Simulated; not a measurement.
# CaSe (001) on TaN(001): work function and capacitance

Wanted: Δφ, ε and EOT of CaSe (001) on TaN(001).

Program: an electronic-structure code. Level of theory: plane-wave DFT, PBE-D3(BJ), built-in PAW. Results are calculated unless marked as measured.

## Step 1: Starting point

The cell holds 16 atoms: 8 Ta and 8 N. Its edges and angles: a = 4.186 Å, b = 4.186 Å, c = 24.701 Å, α = 90.0°, β = 90.0°, γ = 90.0°. Vacuum lies along c.

As a file:

```cif
data_structure
_symmetry_space_group_name_H-M 'P 1'
_symmetry_Int_Tables_number 1
_cell_length_a 4.1861
_cell_length_b 4.1861
_cell_length_c 24.7008
_cell_angle_alpha 90.000
_cell_angle_beta 90.000
_cell_angle_gamma 90.000
_cell_volume 432.84
loop_
_atom_site_label
_atom_site_type_symbol
_atom_site_fract_x
_atom_site_fract_y
_atom_site_fract_z
_atom_site_occupancy
Ta1 Ta 0.00000 0.50000 0.36436 1
Ta2 Ta 0.50000 0.00000 0.36436 1
N3 N 0.00000 0.00000 0.36436 1
N4 N 0.50000 0.50000 0.36436 1
Ta5 Ta 0.00000 0.00000 0.45479 1
Ta6 Ta 0.50000 0.50000 0.45479 1
N7 N 0.00000 0.50000 0.45479 1
N8 N 0.50000 0.00000 0.45479 1
Ta9 Ta 0.00000 0.50000 0.54521 1
Ta10 Ta 0.50000 0.00000 0.54521 1
N11 N 0.00000 0.00000 0.54521 1
N12 N 0.50000 0.50000 0.54521 1
Ta13 Ta 0.00000 0.00000 0.63564 1
Ta14 Ta 0.50000 0.50000 0.63564 1
N15 N 0.00000 0.50000 0.63564 1
N16 N 0.50000 0.00000 0.63564 1
```

## Step 2: The bare metal

The metal alone, strained to the film's lattice, gives the work function from which the change is counted. The dipole correction removes the false field that a one-sided slab makes across the periodic vacuum, so each face gets a flat vacuum level of its own.

input.yaml

```yaml
crystal:
  lattice:
    - [4.18607214, 0.0, 0.0]
    - [0.0, 4.18607214, 0.0]
    - [0.0, 0.0, 24.700811568]
  atoms:
    - { symbol: Ta, position: [0.0, 0.5, 0.3643604978] }
    - { symbol: Ta, position: [0.5, 0.0, 0.3643604978] }
    - { symbol: "N", position: [0.0, 0.0, 0.3643604978] }
    - { symbol: "N", position: [0.5, 0.5, 0.3643604978] }
    - { symbol: Ta, position: [0.0, 0.0, 0.4547868326] }
    - { symbol: Ta, position: [0.5, 0.5, 0.4547868326] }
    - { symbol: "N", position: [0.0, 0.5, 0.4547868326] }
    - { symbol: "N", position: [0.5, 0.0, 0.4547868326] }
    - { symbol: Ta, position: [0.0, 0.5, 0.5452131674] }
    - { symbol: Ta, position: [0.5, 0.0, 0.5452131674] }
    - { symbol: "N", position: [0.0, 0.0, 0.5452131674] }
    - { symbol: "N", position: [0.5, 0.5, 0.5452131674] }
    - { symbol: Ta, position: [0.0, 0.0, 0.6356395022] }
    - { symbol: Ta, position: [0.5, 0.5, 0.6356395022] }
    - { symbol: "N", position: [0.0, 0.5, 0.6356395022] }
    - { symbol: "N", position: [0.5, 0.0, 0.6356395022] }
kpoints:
  mp_grid: { grid: [8, 8, 1] }
hamiltonian:
  xc: pbe
  dispersion: d3bj
scf:
  occupations: { method: fermi_dirac, width: 0.1 }
  convergence: { dr2_threshold: 1.0e-09 }
efield:
  axis: 3
  dipole_correction: true
  ramp_position: 0.97
  ramp_width: 0.06
relax:
  f_tol: 0.01
  max_steps: 90
  constraints: [{ sites: [0, 1, 2, 3, 4, 5, 6, 7] }]
output:
  write_potential: true
  write_density: true
  volumetric_format: npy
```

On the command line:

```console
$ dft run input.yaml --threads 4 --pin off --max-ram 12288MiB --backend cpu --events-out ev --progress --plain --runs-dir out
```

Numbers of over 12 decimals in the logs are rounded to 6 here.

What it wrote:

```text
Engine: dft, aarch64-unknown-linux-gnu
Pseudopotentials: kind: paw
Pseudopotential: Ta, paw, valence charge 13, recommended cutoff 420 eV (normal), Ta.paw
Pseudopotential: N, paw, valence charge 5, recommended cutoff 420 eV (normal), N.paw
Functional definition: PBE
  parameter kappa = 0.804
  parameter beta = 0.066725
  exchange = pbe_x(kappa = kappa, mu = beta*pi^2/3)
  correlation = pbe_c(beta = beta)
Crystal: 16 atoms, lattice volume = 432.837 Å³
Basis set: ecut = 420 eV, 8347 PW (Γ), exchange–correlation on 60×60×360 points (8 copies of the dense FFT grid, shifted against one another)
Bands: 88, of which v1, the nominal top of the filled ones, is band 72 counted from 1 (71 counted from 0)
Symmetry: 16 space group operations
k-points: 15 of 64
Non-local potential: Ta, projectors of the file, l = 0: 3, l = 1: 2, l = 2: 2, l = 3: 1
Non-local potential: N, projectors of the file, l = 0: 2, l = 1: 2, l = 2: 1
PAW form: soft (Blöchl's): semilocal exchange-correlation on the pseudo side does not see the compensation charge
PAW one-centre angular grid: Ta, 590 points (default); XC on 64 Gauss nodes
PAW one-centre angular grid: N, 110 points (default); XC on 64 Gauss nodes
Initial density: superposition of atomic densities (neutral atoms: chi_scale 0, normalization atom), corrected by the library's trained network
Initial wavefunctions: pseudopotential atomic-orbital guess
Functional: x = pbe(κ = 0.804, μ = 0.219515), c = pbe(β = 0.066725)
SCF iter   1: F=—  HF=-82544.799456 eV  |F-HF|=—  |Δ(HF+E_count)|=         —  Δρ=5.96e-3  dr2=5.60e-1  ethr=1.77e-3  p=-0.000 e·Å  D=-2.04e-14 V/Å  ΔV_dip=0.00 eV  dr2_dipole=3.87e-7  V_vac-E_F(+/−)=3.45/3.45 eV  ⟨swp⟩=8.1  Hψ=6394  notcnv=0  defer=5
efield: sawtooth ramp at fractional position 0.9700 (set: `efield.ramp_position`, or a place that a band, a saddle search or an elastic batch's reference lends), width 0.0600; the density the first Hamiltonian is built on has a dipole p = -0.000 e·Å; the dipole correction subtracts the counter field D = -2.04e-14 V/Å, which shifts the + side's vacuum level by +0.00 eV against the − side's; the planar-averaged density in the ramp window peaks in size at 1.5e-6 e/Å³
preconditioner: auto → LDOS  [metal: Δε(μ)=0.058 eV  Ē_g=9.551 eV  σ=0.100 eV  W_gap=0.14  n_scr=96 (ndim 8)  ℏωp=16.0 eV  f_vac=0.570  D(μ)=6.11/eV (n_scr^D=32)  β→1.0]
SCF iter   2: F=—  HF=-82544.765038 eV  |F-HF|=—  |Δ(HF+E_count)|=   3.44e-2  Δρ=3.32e-3  dr2=1.65e-1  ethr=3.89e-4  p=-0.000 e·Å  D=-3.34e-5 V/Å  ΔV_dip=0.00 eV  dr2_dipole=5.09e-7  V_vac-E_F(+/−)=3.66/3.66 eV  ⟨swp⟩=2.5  Hψ=2285  notcnv=0
SCF iter   3: F=—  HF=-82544.751669 eV  |F-HF|=—  |Δ(HF+E_count)|=   1.34e-2  Δρ=5.49e-4  dr2=2.30e-3  ethr=1.14e-4  p=-0.000 e·Å  D=-1.27e-6 V/Å  ΔV_dip=0.00 eV  dr2_dipole=3.31e-9  V_vac-E_F(+/−)=3.69/3.69 eV  ⟨swp⟩=2.0  Hψ=1875  notcnv=0
SCF iter   4: F=—  HF=-82544.751322 eV  |F-HF|=—  |Δ(HF+E_count)|=   3.47e-4  Δρ=3.05e-4  dr2=6.78e-4  ethr=1.60e-6  p=-0.000 e·Å  D=-3.79e-6 V/Å  ΔV_dip=0.00 eV  dr2_dipole=1.60e-7  V_vac-E_F(+/−)=3.73/3.73 eV  ⟨swp⟩=3.1  Hψ=2524  notcnv=0
SCF iter   5: F=—  HF=-82544.751228 eV  |F-HF|=—  |Δ(HF+E_count)|=   9.37e-5  Δρ=6.14e-5  dr2=3.56e-5  ethr=4.71e-7  p=0.000 e·Å  D=4.50e-6 V/Å  ΔV_dip=-0.00 eV  dr2_dipole=1.07e-9  V_vac-E_F(+/−)=3.76/3.76 eV  ⟨swp⟩=2.1  Hψ=1901  notcnv=0
SCF iter   6: F=—  HF=-82544.752941 eV  |F-HF|=—  |Δ(HF+E_count)|=   1.71e-3  Δρ=2.86e-5  dr2=1.05e-5  ethr=2.47e-8  p=0.000 e·Å  D=1.53e-7 V/Å  ΔV_dip=-0.00 eV  dr2_dipole=2.94e-11  V_vac-E_F(+/−)=3.76/3.76 eV  ⟨swp⟩=3.0  Hψ=2693  notcnv=0
SCF iter   7: F=—  HF=-82544.753384 eV  |F-HF|=—  |Δ(HF+E_count)|=   4.44e-4  Δρ=9.28e-6  dr2=8.33e-7  ethr=7.31e-9  p=0.000 e·Å  D=1.84e-7 V/Å  ΔV_dip=-0.00 eV  dr2_dipole=1.48e-10  V_vac-E_F(+/−)=3.77/3.77 eV  ⟨swp⟩=2.7  Hψ=2451  notcnv=0
SCF iter   8: F=—  HF=-82544.753385 eV  |F-HF|=—  |Δ(HF+E_count)|=   3.65e-7  Δρ=2.33e-6  dr2=6.14e-8  ethr=5.78e-10  p=0.000 e·Å  D=1.65e-7 V/Å  ΔV_dip=-0.00 eV  dr2_dipole=4.22e-11  V_vac-E_F(+/−)=3.77/3.77 eV  ⟨swp⟩=3.2  Hψ=2700  notcnv=0
SCF iter   9: F=—  HF=-82544.753385 eV  |F-HF|=—  |Δ(HF+E_count)|=   7.94e-8  Δρ=9.12e-7  dr2=3.16e-9  ethr=4.27e-11  p=-0.000 e·Å  D=-1.04e-7 V/Å  ΔV_dip=0.00 eV  dr2_dipole=1.64e-12  V_vac-E_F(+/−)=3.77/3.77 eV  ⟨swp⟩=3.1  Hψ=2472  notcnv=0
SCF iter  10: F=-82544.753385 eV  HF=-82544.753385 eV  |F-HF|=1.31e-10  |Δ(HF+E_count)|=   3.30e-9  Δρ=2.46e-7  dr2=3.09e-10  ethr=1.00e-12  p=0.000 e·Å  D=1.57e-8 V/Å  ΔV_dip=-0.00 eV  dr2_dipole=3.35e-12  V_vac-E_F(+/−)=3.77/3.77 eV  ⟨swp⟩=10.9  Hψ=9761  notcnv=0
SCF 1 converged in 10 iterations: F = -82544.753385 eV  dr2 = 3.09e-10
  greatest PAW one-centre occupation: 0.999 electrons in one spin orbital (limit 2), on the Ta atom at site 9 (counted from 0), in its partial waves of l = 0
relax step   1: F+E_penalty+E_count = -82544.75338484 eV  Δ(F+E_penalty+E_count) = +0.000e0 eV  max|allowed force component| = 1.854e0 eV/Å  Δτ_max = 0.0000 Å  (10 SCF iters, accepted)
Initial density: handed on by an earlier stage of this run
Initial wavefunctions: those handed on with the density
iter 1 solved again at ethr=9.55e-4 eV; its pass at ethr=3.10e-3 eV (dr2=1.37e0 eV) is discarded
SCF iter   1: F=—  HF=-82545.693838 eV  |F-HF|=—  |Δ(HF+E_count)|=         —  Δρ=1.01e-2  dr2=1.39e0  ethr=9.55e-4  p=-0.000 e·Å  D=-6.70e-7 V/Å  ΔV_dip=0.00 eV  dr2_dipole=2.11e-1  V_vac-E_F(+/−)=3.80/3.80 eV  ⟨swp⟩=1.8  Hψ=5389  notcnv=0
efield: sawtooth ramp at fractional position 0.9700 (set: `efield.ramp_position`, or a place that a band, a saddle search or an elastic batch's reference lends), width 0.0600; the density the first Hamiltonian is built on has a dipole p = -0.000 e·Å; the dipole correction subtracts the counter field D = -6.70e-7 V/Å, which shifts the + side's vacuum level by +0.00 eV against the − side's; the planar-averaged density in the ramp window peaks in size at 6.3e-6 e/Å³
preconditioner: auto → LDOS  [metal: Δε(μ)=0.053 eV  Ē_g=9.599 eV  σ=0.100 eV  W_gap=0.13  n_scr=96 (ndim 8)  ℏωp=16.0 eV  f_vac=0.564  D(μ)=5.83/eV (n_scr^D=24)  β→1.0]
SCF iter   2: F=—  HF=-82545.597885 eV  |F-HF|=—  |Δ(HF+E_count)|=   9.60e-2  Δρ=5.80e-3  dr2=3.83e-1  ethr=9.55e-4  p=0.028 e·Å  D=1.15e-2 V/Å  ΔV_dip=-0.28 eV  dr2_dipole=5.37e-2  V_vac-E_F(+/−)=3.52/3.80 eV  ⟨swp⟩=5.4  Hψ=3007  notcnv=0
[...]
relax step   5: F+E_penalty+E_count = -82545.86675361 eV  Δ(F+E_penalty+E_count) = -3.409e-2 eV  max|allowed force component| = 1.530e-1 eV/Å  Δτ_max = 0.0982 Å  (10 SCF iters, accepted)
[...]
relax step   6: F+E_penalty+E_count = -82545.87012694 eV  Δ(F+E_penalty+E_count) = -3.373e-3 eV  max|allowed force component| = 4.948e-2 eV/Å  Δτ_max = 0.0185 Å  (8 SCF iters, accepted)
SCF iter   1: F=—  HF=-82545.868845 eV  |F-HF|=—  |Δ(HF+E_count)|=         —  Δρ=3.69e-4  dr2=8.36e-4  ethr=4.93e-6  p=0.027 e·Å  D=1.15e-2 V/Å  ΔV_dip=-0.28 eV  dr2_dipole=2.42e-4  V_vac-E_F(+/−)=3.52/3.80 eV  ⟨swp⟩=2.9  Hψ=2446  notcnv=0  defer=1
efield: sawtooth ramp at fractional position 0.9700 (set: `efield.ramp_position`, or a place that a band, a saddle search or an elastic batch's reference lends), width 0.0600; the density the first Hamiltonian is built on has a dipole p = 0.027 e·Å; the dipole correction subtracts the counter field D = 1.15e-2 V/Å, which shifts the + side's vacuum level by -0.28 eV against the − side's; the planar-averaged density in the ramp window peaks in size at 5.6e-6 e/Å³
preconditioner: auto → LDOS  [metal: Δε(μ)=0.053 eV  Ē_g=9.439 eV  σ=0.100 eV  W_gap=0.13  n_scr=96 (ndim 8)  ℏωp=16.0 eV  f_vac=0.563  D(μ)=5.64/eV (n_scr^D=24)  β→1.0]
SCF iter   2: F=—  HF=-82545.868714 eV  |F-HF|=—  |Δ(HF+E_count)|=   1.31e-4  Δρ=1.85e-4  dr2=1.65e-4  ethr=5.81e-7  p=0.026 e·Å  D=1.09e-2 V/Å  ΔV_dip=-0.27 eV  dr2_dipole=1.55e-6  V_vac-E_F(+/−)=3.52/3.79 eV  ⟨swp⟩=3.0  Hψ=2482  notcnv=0  defer=1
SCF iter   3: F=—  HF=-82545.868675 eV  |F-HF|=—  |Δ(HF+E_count)|=   3.92e-5  Δρ=3.96e-5  dr2=1.17e-5  ethr=1.15e-7  p=0.026 e·Å  D=1.10e-2 V/Å  ΔV_dip=-0.27 eV  dr2_dipole=5.93e-8  V_vac-E_F(+/−)=3.52/3.79 eV  ⟨swp⟩=2.5  Hψ=2090  notcnv=0  defer=1
SCF iter   4: F=—  HF=-82545.870521 eV  |F-HF|=—  |Δ(HF+E_count)|=   1.85e-3  Δρ=1.36e-5  dr2=9.85e-7  ethr=8.10e-9  p=0.026 e·Å  D=1.10e-2 V/Å  ΔV_dip=-0.27 eV  dr2_dipole=1.83e-8  V_vac-E_F(+/−)=3.52/3.79 eV  ⟨swp⟩=2.8  Hψ=2801  notcnv=0  defer=1
SCF iter   5: F=—  HF=-82545.870521 eV  |F-HF|=—  |Δ(HF+E_count)|=   1.69e-9  Δρ=4.76e-6  dr2=6.95e-8  ethr=6.84e-10  p=0.026 e·Å  D=1.10e-2 V/Å  ΔV_dip=-0.27 eV  dr2_dipole=4.22e-9  V_vac-E_F(+/−)=3.52/3.79 eV  ⟨swp⟩=2.5  Hψ=2416  notcnv=0  defer=1
SCF iter   6: F=—  HF=-82545.870521 eV  |F-HF|=—  |Δ(HF+E_count)|=   1.19e-7  Δρ=1.18e-6  dr2=1.71e-8  ethr=4.83e-11  p=0.026 e·Å  D=1.10e-2 V/Å  ΔV_dip=-0.27 eV  dr2_dipole=4.39e-10  V_vac-E_F(+/−)=3.52/3.79 eV  ⟨swp⟩=2.8  Hψ=2330  notcnv=0  defer=1
SCF iter   7: F=—  HF=-82545.870521 eV  |F-HF|=—  |Δ(HF+E_count)|=   4.03e-9  Δρ=5.12e-7  dr2=1.10e-9  ethr=1.19e-11  p=0.026 e·Å  D=1.09e-2 V/Å  ΔV_dip=-0.27 eV  dr2_dipole=1.96e-12  V_vac-E_F(+/−)=3.52/3.79 eV  ⟨swp⟩=2.7  Hψ=2054  notcnv=0  defer=1
SCF iter   8: F=-82545.870521 eV  HF=-82545.870521 eV  |F-HF|=8.73e-11  |Δ(HF+E_count)|=  9.90e-10  Δρ=1.63e-7  dr2=4.04e-10  ethr=1.00e-12  p=0.026 e·Å  D=1.09e-2 V/Å  ΔV_dip=-0.27 eV  dr2_dipole=2.99e-12  V_vac-E_F(+/−)=3.52/3.79 eV  ⟨swp⟩=9.9  Hψ=8843  notcnv=0
SCF 7 converged in 8 iterations: F = -82545.870521 eV  dr2 = 4.04e-10
relax step   7: F+E_penalty+E_count = -82545.87052074 eV  Δ(F+E_penalty+E_count) = -3.938e-4 eV  max|allowed force component| = 1.395e-3 eV/Å  Δτ_max = 0.0067 Å  (8 SCF iters, accepted)
NSCF: frozen V_eff on 15 k-points
the band table was solved once a step of the walk had ended and its energy, with any forces and stress, was formed, with the checks that follow a solve (6474 applications of the Hamiltonian). They found nothing against the state; the energy, forces and stress were not computed again (output.eigenvalues in the input reference)
WARN: The output density's exchange-correlation potential varies sharply where the density is thin. Do not read a vacuum level from v_tot or v_xc, or from such a field of the output density. On a cell that repeats whose density bears no net charge and no dipole along the vacuum's axis use v_es (v_loc + v_h of the components); under efield.dipole_correction with no amplitude use v_es + v_field, which holds any externa [...]
SCF converged after 8 iterations
Free energy (F): -82545.870521 eV
Harris-Foulkes:  -82545.870521 eV  (|F-HF|=8.73e-11)
Internal energy: -82545.680160 eV  (E = F + TS)
E sigma→0 (E₀):  -82545.775340 eV
Entropy (-TS):   -0.190361 eV (-11.898 meV/atom)
Fermi energy:    6.215851 eV
Dipole field:    D = 0.010947 V/Å  (p = 0.026185 e·Å, saw-weighted, corrected)
Work function:   Φ+ = 3.5205 eV   Φ− = 3.7909 eV
Levels:          The Fermi level and band energies are counted from a zero that moves with the ramp; work functions are not
--- Per-component energies (eV) ---
  E_band       = -2543.120838
  E_kinetic    = 4025.860489
  E_local      = -182518.740361  (includes V_loc(G=0)·N_el)
  E_nonlocal   = 488.438589
  E_hartree    = 89396.634616
  E_xc         = -2244.238100
  E_vxc        = -2264.875346  (∫ρ·V_xc dr)
  E_paw        = -68198.945134  (= ΣΔE_a)
  E_vpaw       = -1066.954983  (= ΣTr[D̂ρ^β])
  E_aug_tail   = 0.002204  (compensation charges beyond the density's cutoff)
  E_efield     = 0.000143  (sawtooth field / dipole correction)
  E_vefield    = -0.118067  (∫n·V_field dr)
  E_ewald      = 76511.225947
  E_disp       = -5.918554  (pairwise vdW)
  E_smearing   = -0.190361  (= −TS)
  E_closure    = -0.000000  (closes the sum)
  Σ components = -82545.870521   (vs F -82545.870521, Δ=0.00e0)
--- Forces (eV/Å), atoms counted from 1 ---
  atom   1  Ta     0.00000000     0.00000000     1.83315921
  atom   2  Ta     0.00000000    -0.00000000     1.83315921
  atom   3  N      0.00000000     0.00000000    -1.53847629
  atom   4  N      0.00000000     0.00000000    -1.53847629
  atom   5  Ta    -0.00000000     0.00000000    -0.96723657
  atom   6  Ta     0.00000000     0.00000000    -0.96723657
  atom   7  N      0.00000000     0.00000000     0.67051411
  atom   8  N      0.00000000     0.00000000     0.67051411
  atom   9  Ta     0.00000000     0.00000000     0.00139512
  atom  10  Ta     0.00000000     0.00000000     0.00139512
  atom  11  N     -0.00000000    -0.00000000    -0.00104027
  atom  12  N     -0.00000000    -0.00000000    -0.00104027
  atom  13  Ta    -0.00000000     0.00000000     0.00094727
  atom  14  Ta    -0.00000000     0.00000000     0.00094727
  atom  15  N      0.00000000    -0.00000000     0.00074047
  atom  16  N      0.00000000    -0.00000000     0.00074047
  max |Σ_I F_I| component: 6.08e-6 eV/Å
--- Band table (eV; the first three rows and the last of 15) ---
  k-point 0: bands = [... 68 lower, 2.9841, 3.3918, 3.7783, 3.7783, 4.8733, 5.2934, 5.2934, 6.7090, ... 12 higher]
  k-point 1: bands = [... 68 lower, 3.6986, 3.8227, 4.0153, 4.0600, 4.9667, 5.1542, 5.4287, 6.5571, ... 12 higher]
  k-point 2: bands = [... 68 lower, 3.9742, 4.7362, 4.8909, 4.9702, 5.2153, 5.3381, 5.9443, 6.2735, ... 12 higher]
  k-point 14: bands = [... 68 lower, 7.1281, 7.1281, 7.5916, 7.5916, 7.5921, 7.5921, 7.7062, 7.7062, ... 12 higher]
--- Relaxed structure (7 steps of the walk, 7 accepted, 0 SCFs on fresh bases) ---
  F+E_penalty+E_count = -82545.87052074 eV   max|allowed force component| = 1.395e-3 eV/Å
  atoms:
    - { symbol: Ta, position: [0.0, 0.5, 0.364360] }
    - { symbol: Ta, position: [0.5, 0.0, 0.364360] }
    - { symbol: N, position: [0.0, 0.0, 0.364360] }
    - { symbol: N, position: [0.5, 0.5, 0.364360] }
    - { symbol: Ta, position: [0.0, 0.0, 0.4547868326] }
    - { symbol: Ta, position: [0.5, 0.5, 0.4547868326] }
    - { symbol: N, position: [0.0, 0.5, 0.4547868326] }
    - { symbol: N, position: [0.5, 0.0, 0.4547868326] }
    - { symbol: Ta, position: [0, 0.5, 0.553044] }
    - { symbol: Ta, position: [0.5, 0, 0.553044] }
    - { symbol: N, position: [0, 0, 0.547468] }
    - { symbol: N, position: [0.5, 0.5, 0.547468] }
    - { symbol: Ta, position: [0, 0, 0.636520] }
    - { symbol: Ta, position: [0.5, 0.5, 0.636520] }
    - { symbol: N, position: [0, 0.5, 0.654503] }
    - { symbol: N, position: [0.5, 0, 0.654503] }
```

Run time: 2.2 min. Hardware: 4 threads of Arm Neoverse V1, shared host; peak memory 1.2 GiB; 8.6 min of CPU time.

Relaxation path:

| step | energy less that of the first step (eV) | largest force component (eV/Å) |
| --- | --- | --- |
| 1 | 0.0000 | 1.8542 |
| 2 | -0.7741 | 1.2582 |
| 3 | -0.9434 | 1.8058 |
| 4 | -1.0793 | 0.3955 |
| 5 | -1.1134 | 0.1530 |
| 6 | -1.1167 | 0.0495 |
| 7 | -1.1171 | 0.0014 |

The run keeps the 16 symmetry operations that it works with, so distortions that break them were not tested.

The atoms that moved most (Å):

| atom | dx | dy | dz | length |
| --- | --- | --- | --- | --- |
| N16 | 0.000 | 0.000 | 0.466 | 0.466 |
| N15 | 0.000 | 0.000 | 0.466 | 0.466 |
| Ta10 | 0.000 | 0.000 | 0.193 | 0.193 |
| Ta9 | 0.000 | 0.000 | 0.193 | 0.193 |
| N11 | 0.000 | 0.000 | 0.056 | 0.056 |
| N12 | 0.000 | 0.000 | 0.056 | 0.056 |
| Ta13 | 0.000 | 0.000 | 0.022 | 0.022 |
| Ta14 | 0.000 | 0.000 | 0.022 | 0.022 |

The relaxed structure:

```xyz
16
Lattice="4.1861 0.0000 0.0000 0.0000 4.1861 0.0000 0.0000 0.0000 24.7008" Properties=species:S:1:pos:R:3
Ta    0.0000    2.0930    9.0000
Ta    2.0930    0.0000    9.0000
N     0.0000    0.0000    9.0000
N     2.0930    2.0930    9.0000
Ta    0.0000    0.0000   11.2336
Ta    2.0930    2.0930   11.2336
N     0.0000    2.0930   11.2336
N     2.0930    0.0000   11.2336
Ta    0.0000    2.0930   13.6606
Ta    2.0930    0.0000   13.6606
N     0.0000    0.0000   13.5229
N     2.0930    2.0930   13.5229
Ta    0.0000    0.0000   15.7226
Ta    2.0930    2.0930   15.7226
N     0.0000    2.0930   16.1668
N     2.0930    0.0000   16.1668
```

This step gave:

- energy at zero smearing: -82545.7753 eV
- work function, upper face: 3.521 eV
- work function, lower face: 3.791 eV
- dipole along the normal: 0.02619 e·Å
- step between the vacuum levels: -0.2704 eV

Running mean over 2.234 and then 2.96 Å of the planar mean; the ramp of the sawtooth is left out. Table of electron's electrostatic potential energy less the Fermi level by z:

z (Å), electron's electrostatic potential energy less the Fermi level (eV) and a bar from the least value:
```
        4        3.8 ##############################
        5        3.7 ##############################
        6        3.1 #############################
        7       -0.6 #######################
        8       -6.5 #############
        9      -12.0 ####
       10      -14.5 
       11      -14.4 
       12      -14.1 #
       13      -14.1 #
       14      -14.5 
       15      -14.3 
       16      -11.0 ######
       17       -5.3 ###############
       18        0.3 ########################
       19        3.1 #############################
       20        3.5 ##############################
       21        3.5 ##############################
```

The relaxation took 7 steps and lowered the energy by 1.1 eV; the largest force on the free atoms ends at 0.0014 eV/Å.

The work function of the upper face is 3.52 eV.

(Continued in part 2 of 5.)

[Logs are printed without paths, hosts, clocks, repeated set-up lines and the standing remarks that a program may print on its own settings, such as how far it seeks lower states.]

[Hosts, paths, dates, database ids (printed as entryN), source tags and the programs' standing remarks are cut or masked in the printed files.]

[Maps of the electrostatic potential energy from the program leave out the sawtooth potential of an applied field or a dipole correction, so their vacuum need not be flat; planar profiles and work functions include it.]
